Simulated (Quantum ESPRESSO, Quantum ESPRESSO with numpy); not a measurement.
# NaTlCl2 (invented, CuAu-ordered zincblende type): band edges, effective masses and transport, part 2 of 2

Wanted: the gap, valleys, effective masses and constant-relaxation-time transport of NaTlCl2 (invented, CuAu-ordered zincblende type).

Quantum ESPRESSO 7.5; DFT LDA, scalar-relativistic, plane waves, GBRV ultrasoft pseudopotentials.

So far. Step 6 (Bands along a path): On this path the gap is indirect, 2.91 eV, with the valence top at A and the conduction bottom at Z. The least direct gap is 3.38 eV. Step 9 (Effective masses): The refined gap is 2.909 eV, within a few meV of the value on the ground-state mesh. Spin–orbit coupling is left out, and with these heavy atoms it can move the edges and change the masses.

## Step 10: Transport from the interpolated bands

Boltzmann transport with one relaxation time: doping only moves the chemical potential, and τ drops out of the Seebeck and Hall coefficients.

This step: DFT LDA, scalar-relativistic, plane waves, GBRV ultrasoft pseudopotentials (Quantum ESPRESSO with numpy post-processing).

This step gave:

```
hole density-of-states mass at 300 K     : 1.37 m_e, all valleys
electron density-of-states mass at 300 K : 0.492 m_e, all valleys; rough where light
gap used                                 : 2.909 eV
```

Rigid bands, constant relaxation time; rows that the mesh does not resolve are left out; y agrees with x. Transport, by row, the first 40 of 48 rows:

| T (K) | doping (cm^-3, + holes) | mu - E_VBM (eV) | S x (uV/K) | S z (uV/K) | sigma/tau x (1/(Ω m s)) | sigma/tau z (1/(Ω m s)) | kappa_e/tau x (W/(m K s)) | kappa_e/tau z (W/(m K s)) | S² sigma/tau x (W/(m K² s)) | S² sigma/tau z (W/(m K² s)) | R_H, B along z (cm³/C) | Lorenz number (1e-8 V²/K²) | conductivity mass (m_e) | minority/majority carriers | mean S with tau ~ 1/DOS (uV/K) |
| --- | --- | --- | --- | --- | --- | --- | --- | --- | --- | --- | --- | --- | --- | --- | --- |
| 300 | -1.00e21 | 3.279 | -55.5 | -66 | 3.09e19 | 3.36e19 | 2.38e14 | 2.41e14 | 9.52e10 | 1.47e11 | -0.00778 | 2.5 | 0.886 | 3.30e-57 | 23.8 |
| 300 | -3.00e20 | 3.175 | -56.2 | -74.3 | 1.40e19 | 1.18e19 | 1.12e14 | 1.04e14 | 4.43e10 | 6.50e10 | -0.0225 | 2.75 | 0.637 | 6.10e-55 | 37.2 |
| 300 | -1.00e20 | 3.058 | -71.4 | -68.5 | 5.60e18 | 4.49e18 | 3.92e13 | 3.26e13 | 2.85e10 | 2.11e10 | -0.0626 | 2.36 | 0.539 | 1.70e-52 | -36.8 |
| 300 | -3.00e19 | 2.97 | -134.4 | -130.4 | 1.73e18 | 1.46e18 | 1.08e13 | 8.96e12 | 3.12e10 | 2.48e10 | -0.208 | 2.08 | 0.516 | 1.70e-50 | -96.3 |
| 300 | -1.00e19 | 2.923 | -213.1 | -209.8 | 5.83e17 | 4.98e17 | 3.43e12 | 2.85e12 | 2.65e10 | 2.19e10 | -0.625 | 1.95 | 0.508 | 3.20e-49 | -168.8 |
| 300 | -3.00e18 | 2.885 | -310.5 | -307.5 | 1.76e17 | 1.51e17 | 1.00e12 | 8.34e11 | 1.69e10 | 1.42e10 | -2.08 | 1.89 | 0.505 | 4.70e-48 | -262.6 |
| 300 | -1.00e18 | 2.854 | -403.2 | -400.4 | 5.86e16 | 5.03e16 | 3.32e11 | 2.76e11 | 9.53e9 | 8.07e9 | -6.25 | 1.87 | 0.505 | 4.60e-47 | -354.1 |
| 300 | -1.00e17 | 2.794 | -600.7 | -598 | 5.86e15 | 5.04e15 | 3.31e10 | 2.75e10 | 2.12e9 | 1.80e9 | -62.5 | 1.86 | 0.504 | 4.70e-45 | -551 |
| 300 | 1.00e17 | 0.1552 | 731.8 | 725.8 | 1.71e15 | 2.50e15 | 9.53e9 | 1.28e10 | 9.18e8 | 1.32e9 | 62.2 | 1.79 | 1.43 | 4.70e-45 | 676.3 |
| 300 | 1.00e18 | 0.0954 | 533.5 | 527.6 | 1.71e16 | 2.50e16 | 9.54e10 | 1.28e11 | 4.88e9 | 6.95e9 | 6.22 | 1.79 | 1.43 | 4.70e-47 | 478.2 |
| 300 | 3.00e18 | 0.0666 | 439.3 | 433.3 | 5.14e16 | 7.48e16 | 2.87e11 | 3.84e11 | 9.91e9 | 1.40e10 | 2.07 | 1.8 | 1.43 | 5.10e-48 | 384.1 |
| 300 | 1.00e19 | 0.034 | 337.1 | 330.9 | 1.71e17 | 2.48e17 | 9.60e11 | 1.28e12 | 1.94e10 | 2.72e10 | 0.622 | 1.81 | 1.43 | 4.40e-49 | 282.5 |
| 300 | 3.00e19 | 0.0014 | 246.7 | 240.1 | 5.08e17 | 7.34e17 | 2.91e12 | 3.88e12 | 3.09e10 | 4.23e10 | 0.207 | 1.85 | 1.45 | 4.10e-50 | 193.4 |
| 300 | 1.00e20 | -0.0436 | 156.5 | 148.6 | 1.64e18 | 2.34e18 | 1.00e13 | 1.30e13 | 4.03e10 | 5.16e10 | 0.0621 | 1.96 | 1.5 | 2.20e-51 | 106 |
| 300 | 3.00e20 | -0.1055 | 92.6 | 81.3 | 4.58e18 | 6.14e18 | 3.06e13 | 3.75e13 | 3.93e10 | 4.06e10 | 0.0205 | 2.15 | 1.66 | 6.60e-53 | 43.3 |
| 300 | 1.00e21 | -0.2093 | 59.4 | 37.1 | 1.23e19 | 1.34e19 | 9.57e13 | 9.48e13 | 4.34e10 | 1.84e10 | 0.00589 | 2.51 | 2.23 | 3.60e-55 | -13 |
| 600 | -1.00e21 | 3.25 | -106.2 | -112.9 | 2.90e19 | 3.01e19 | 4.56e14 | 3.96e14 | 3.28e11 | 3.83e11 | -0.00797 | 2.47 | 0.959 | 6.80e-29 | 36.8 |
| 600 | -3.00e20 | 3.133 | -121.1 | -141.4 | 1.23e19 | 1.10e19 | 2.10e14 | 1.94e14 | 1.80e11 | 2.19e11 | -0.0243 | 2.88 | 0.715 | 2.20e-27 | 0.8 |
| 600 | -1.00e20 | 3.027 | -153.6 | -163.8 | 4.98e18 | 4.17e18 | 7.86e13 | 7.48e13 | 1.17e11 | 1.12e11 | -0.0668 | 2.74 | 0.599 | 5.10e-26 | -71.2 |
| 600 | -3.00e19 | 2.932 | -228.3 | -232 | 1.60e18 | 1.34e18 | 2.28e13 | 2.14e13 | 8.35e10 | 7.21e10 | -0.216 | 2.46 | 0.558 | 1.10e-24 | -158.5 |
| 600 | -1.00e19 | 2.864 | -314.1 | -316.2 | 5.43e17 | 4.56e17 | 7.44e12 | 6.92e12 | 5.36e10 | 4.56e10 | -0.644 | 2.36 | 0.548 | 1.20e-23 | -246.2 |
| 600 | -3.00e18 | 2.797 | -414.7 | -416.3 | 1.64e17 | 1.38e17 | 2.21e12 | 2.05e12 | 2.82e10 | 2.39e10 | -2.14 | 2.32 | 0.544 | 1.40e-22 | -347.1 |
| 600 | -1.00e18 | 2.739 | -508.5 | -509.9 | 5.47e16 | 4.61e16 | 7.35e11 | 6.81e11 | 1.42e10 | 1.20e10 | -6.42 | 2.3 | 0.543 | 1.30e-21 | -440.9 |
| 600 | -1.00e17 | 2.62 | -706.5 | -707.9 | 5.48e15 | 4.61e15 | 7.34e10 | 6.80e10 | 2.73e9 | 2.31e9 | -64.2 | 2.3 | 0.543 | 1.30e-19 | -638.9 |
| 600 | 1.00e17 | 0.3726 | 841.8 | 819.7 | 1.46e15 | 1.93e15 | 1.81e10 | 1.83e10 | 1.04e9 | 1.30e9 | 62.8 | 1.87 | 1.74 | 1.30e-19 | 763.4 |
| 600 | 1.00e18 | 0.2535 | 643.5 | 621.4 | 1.46e16 | 1.93e16 | 1.81e11 | 1.83e11 | 6.07e9 | 7.46e9 | 6.28 | 1.87 | 1.74 | 1.30e-21 | 565 |
| 600 | 3.00e18 | 0.1964 | 549 | 526.9 | 4.39e16 | 5.78e16 | 5.44e11 | 5.48e11 | 1.32e10 | 1.61e10 | 2.09 | 1.87 | 1.74 | 1.50e-22 | 470.5 |
| 600 | 1.00e19 | 0.1334 | 446 | 423.7 | 1.46e17 | 1.92e17 | 1.81e12 | 1.82e12 | 2.90e10 | 3.45e10 | 0.628 | 1.88 | 1.75 | 1.30e-23 | 367.4 |
| 600 | 3.00e19 | 0.0743 | 353.3 | 330.6 | 4.35e17 | 5.68e17 | 5.44e12 | 5.45e12 | 5.43e10 | 6.21e10 | 0.209 | 1.89 | 1.76 | 1.40e-24 | 274.3 |
| 600 | 1.00e20 | 0.0046 | 256.5 | 232.2 | 1.41e18 | 1.81e18 | 1.81e13 | 1.79e13 | 9.29e10 | 9.77e10 | 0.0626 | 1.94 | 1.82 | 1.10e-25 | 175.7 |
| 600 | 3.00e20 | -0.0706 | 179.8 | 151.7 | 3.96e18 | 4.81e18 | 5.30e13 | 5.08e13 | 1.28e11 | 1.11e11 | 0.0206 | 2.06 | 1.99 | 8.40e-27 | 93.2 |
| 600 | 1.00e21 | -0.1744 | 122.6 | 87.6 | 1.09e19 | 1.13e19 | 1.50e14 | 1.36e14 | 1.64e11 | 8.64e10 | 0.00573 | 2.2 | 2.55 | 3.40e-28 | 18.6 |
| 900 | -1.00e21 | 3.211 | -147.3 | -145.2 | 2.70e19 | 2.66e19 | 5.80e14 | 4.54e14 | 5.86e11 | 5.62e11 | -0.00808 | 2.22 | 1.05 | 3.40e-19 | 12.1 |
| 900 | -3.00e20 | 3.075 | -187.2 | -198.7 | 1.04e19 | 9.58e18 | 2.58e14 | 2.15e14 | 3.66e11 | 3.79e11 | -0.0261 | 2.66 | 0.833 | 6.40e-18 | -44.2 |
| 900 | -1.00e20 | 2.964 | -241.2 | -253.6 | 4.03e18 | 3.56e18 | 1.01e14 | 8.88e13 | 2.34e11 | 2.29e11 | -0.0746 | 2.78 | 0.728 | 8.10e-17 | -119.9 |
| 900 | -3.00e19 | 2.855 | -325 | -335.9 | 1.29e18 | 1.13e18 | 3.19e13 | 2.87e13 | 1.37e11 | 1.27e11 | -0.242 | 2.77 | 0.683 | 1.10e-15 | -213.9 |
| 900 | -1.00e19 | 2.765 | -413.2 | -423.5 | 4.40e17 | 3.83e17 | 1.08e13 | 9.73e12 | 7.52e10 | 6.86e10 | -0.72 | 2.75 | 0.669 | 1.10e-14 | -305.2 |
| 900 | -3.00e18 | 2.67 | -514.7 | -524.7 | 1.33e17 | 1.16e17 | 3.25e12 | 2.93e12 | 3.52e10 | 3.18e10 | -2.39 | 2.74 | 0.665 | 1.20e-13 | -407.6 |
| 900 | -1.00e18 | 2.584 | -608.7 | -618.6 | 4.44e16 | 3.86e16 | 1.08e12 | 9.80e11 | 1.65e10 | 1.48e10 | -7.17 | 2.74 | 0.663 | 1.10e-12 | -501.9 |
| 900 | -1.00e17 | 2.405 | -806.8 | -816.7 | 4.45e15 | 3.86e15 | 1.08e11 | 9.81e10 | 2.90e9 | 2.58e9 | -71.7 | 2.74 | 0.663 | 1.10e-10 | -700.2 |

Mean of the diagonal. Table of Seebeck coefficient by p-type doping:

| p-type doping (cm^-3) | 300 K (μV/K) | 600 K (μV/K) | 900 K (μV/K) |
| --- | --- | --- | --- |
| 1.0e17 | 730 | 834 | 910 |
| 1.0e18 | 532 | 636 | 711 |
| 3.0e18 | 437 | 542 | 616 |
| 1.0e19 | 335 | 438 | 513 |
| 3.0e19 | 244 | 346 | 420 |
| 1.0e20 | 154 | 248 | 319 |
| 3.0e20 | 88.8 | 170 | 234 |
| 1.0e21 | 52 | 111 | 155 |

The density of states has structure finer than the step of the table below, so its rows give means over 0.2 eV, whole bins alone (the curve runs from -1.5 to 4.4 eV). Peaks (eV: height): -0.48: 4.52, -0.32: 7.36, 3.72: 4.25, 4.24: 3.60.

The density of states by energy, zero at the valence-band maximum; means over each step:

| energy (eV) | density of states (states/eV/cell) |
| --- | --- |
| -1.4 | 0 |
| -1.2 | 0.0331 |
| -1.0 | 0.159 |
| -0.8 | 0.616 |
| -0.6 | 2.82 |
| -0.4 | 4.72 |
| -0.2 | 1.50 |
| 0.0 | 0.163 |
| 0.2 | 0 |
| 0.4 | 0 |
| 0.6 | 0 |
| 0.8 | 0 |
| 1.0 | 0 |
| 1.2 | 0 |
| 1.4 | 0 |
| 1.6 | 0 |
| 1.8 | 0 |
| 2.0 | 0 |
| 2.2 | 0 |
| 2.4 | 0 |
| 2.6 | 0 |
| 2.8 | 5.0e-5 |
| 3.0 | 0.0934 |
| 3.2 | 0.645 |
| 3.4 | 3.27 |
| 3.6 | 3.53 |
| 3.8 | 3.24 |
| 4.0 | 1.46 |
| 4.2 | 2.68 |

Settings: bands on 14×14×10 points, 1379 star functions (5 a point), sums on 81×81×55; no shift of the gap.

The thermal density-of-states mass of electrons, 0.49 mₑ, agrees with 0.48 mₑ from the curvature and the valley count.

## Step 11: Summary of results

| Quantity | Value |
| --- | --- |
| gap | 2.909 eV, indirect |
| valence-band maximum | A |
| conduction-band minimum | Z |
| electron masses (mₑ) | 0.465, 0.465, 0.522 |
| hole masses (mₑ) | 0.971, 1.51, 1.51 |
| Seebeck coefficient at 300 K, n-type 1e19 cm⁻³ (x, y, z) | -213, -213, -210 µV/K |
| Seebeck coefficient at 300 K, p-type 1e19 cm⁻³ (x, y, z) | 337, 337, 331 µV/K |

NaTlCl2 (invented, CuAu-ordered zincblende type) has an indirect gap of 2.91 eV at this level, from A to Z, with conductivity masses of 0.48 mₑ (from the curvature) for electrons and 1.3 mₑ for holes. The conduction valley is nearly isotropic. At 1e20 cm⁻³ and 300 K the power factor over τ is larger for holes, by a factor of 1.7; equal relaxation times are assumed, which favours heavy bands. Between 1e17 and 1e18 cm⁻³ the Seebeck coefficient of holes falls by 198 µV/K, the (k/e) ln 10 = 198 µV/K a decade of a non-degenerate gas. The Lorenz number goes from 1.79 there (1.86 for one parabolic band at constant τ) to 2.51 at 1e21 cm⁻³, near the degenerate limit of 2.44, in 1e-8 V²/K². Semilocal functionals usually give gaps that are too small, and light masses that are too light along with them. Spin–orbit coupling is left out, which can shift and split bands of the heavier elements. The structure was built on a prototype and is not known to exist; its stability against other structures was not tested.

Wall times in the study that this comes from, which may hold more runs than are used here (Quantum ESPRESSO's pw.x, LDA, NaTlCl2, 4 atoms, cutoff 45 Ry), all on 4 MPI ranks of Intel Xeon Platinum 8375C at 2.90GHz (Ice Lake), shared host:

| run | k-mesh | dense mesh | runs | wall time |
| --- | --- | --- | --- | --- |
| SCF | 4×4×4 | – | 1 | 14 s |
| cell relaxation | 6×6×4 | – | 1 | 4.2 min |
| SCF | 6×6×4 | – | 1 | 23 s |
| states at fixed density | 14×14×10 | 14×14×10 | 1 | 84 s |
| bands at fixed density | – | – | 4 | 9.6 to 96 s each |

Each time is that of one step. Some steps read the files of earlier runs, which need not all be listed here.

[Launcher and loader lines and one remark on files are left out of these logs.]

[Logs are printed without paths, hosts, clocks, repeated set-up lines and the standing remarks that a program may print on its own settings, such as how far it seeks lower states.]

[Hosts, paths, dates, database ids (printed as entryN), source tags and the programs' standing remarks are cut or masked in the printed files.]
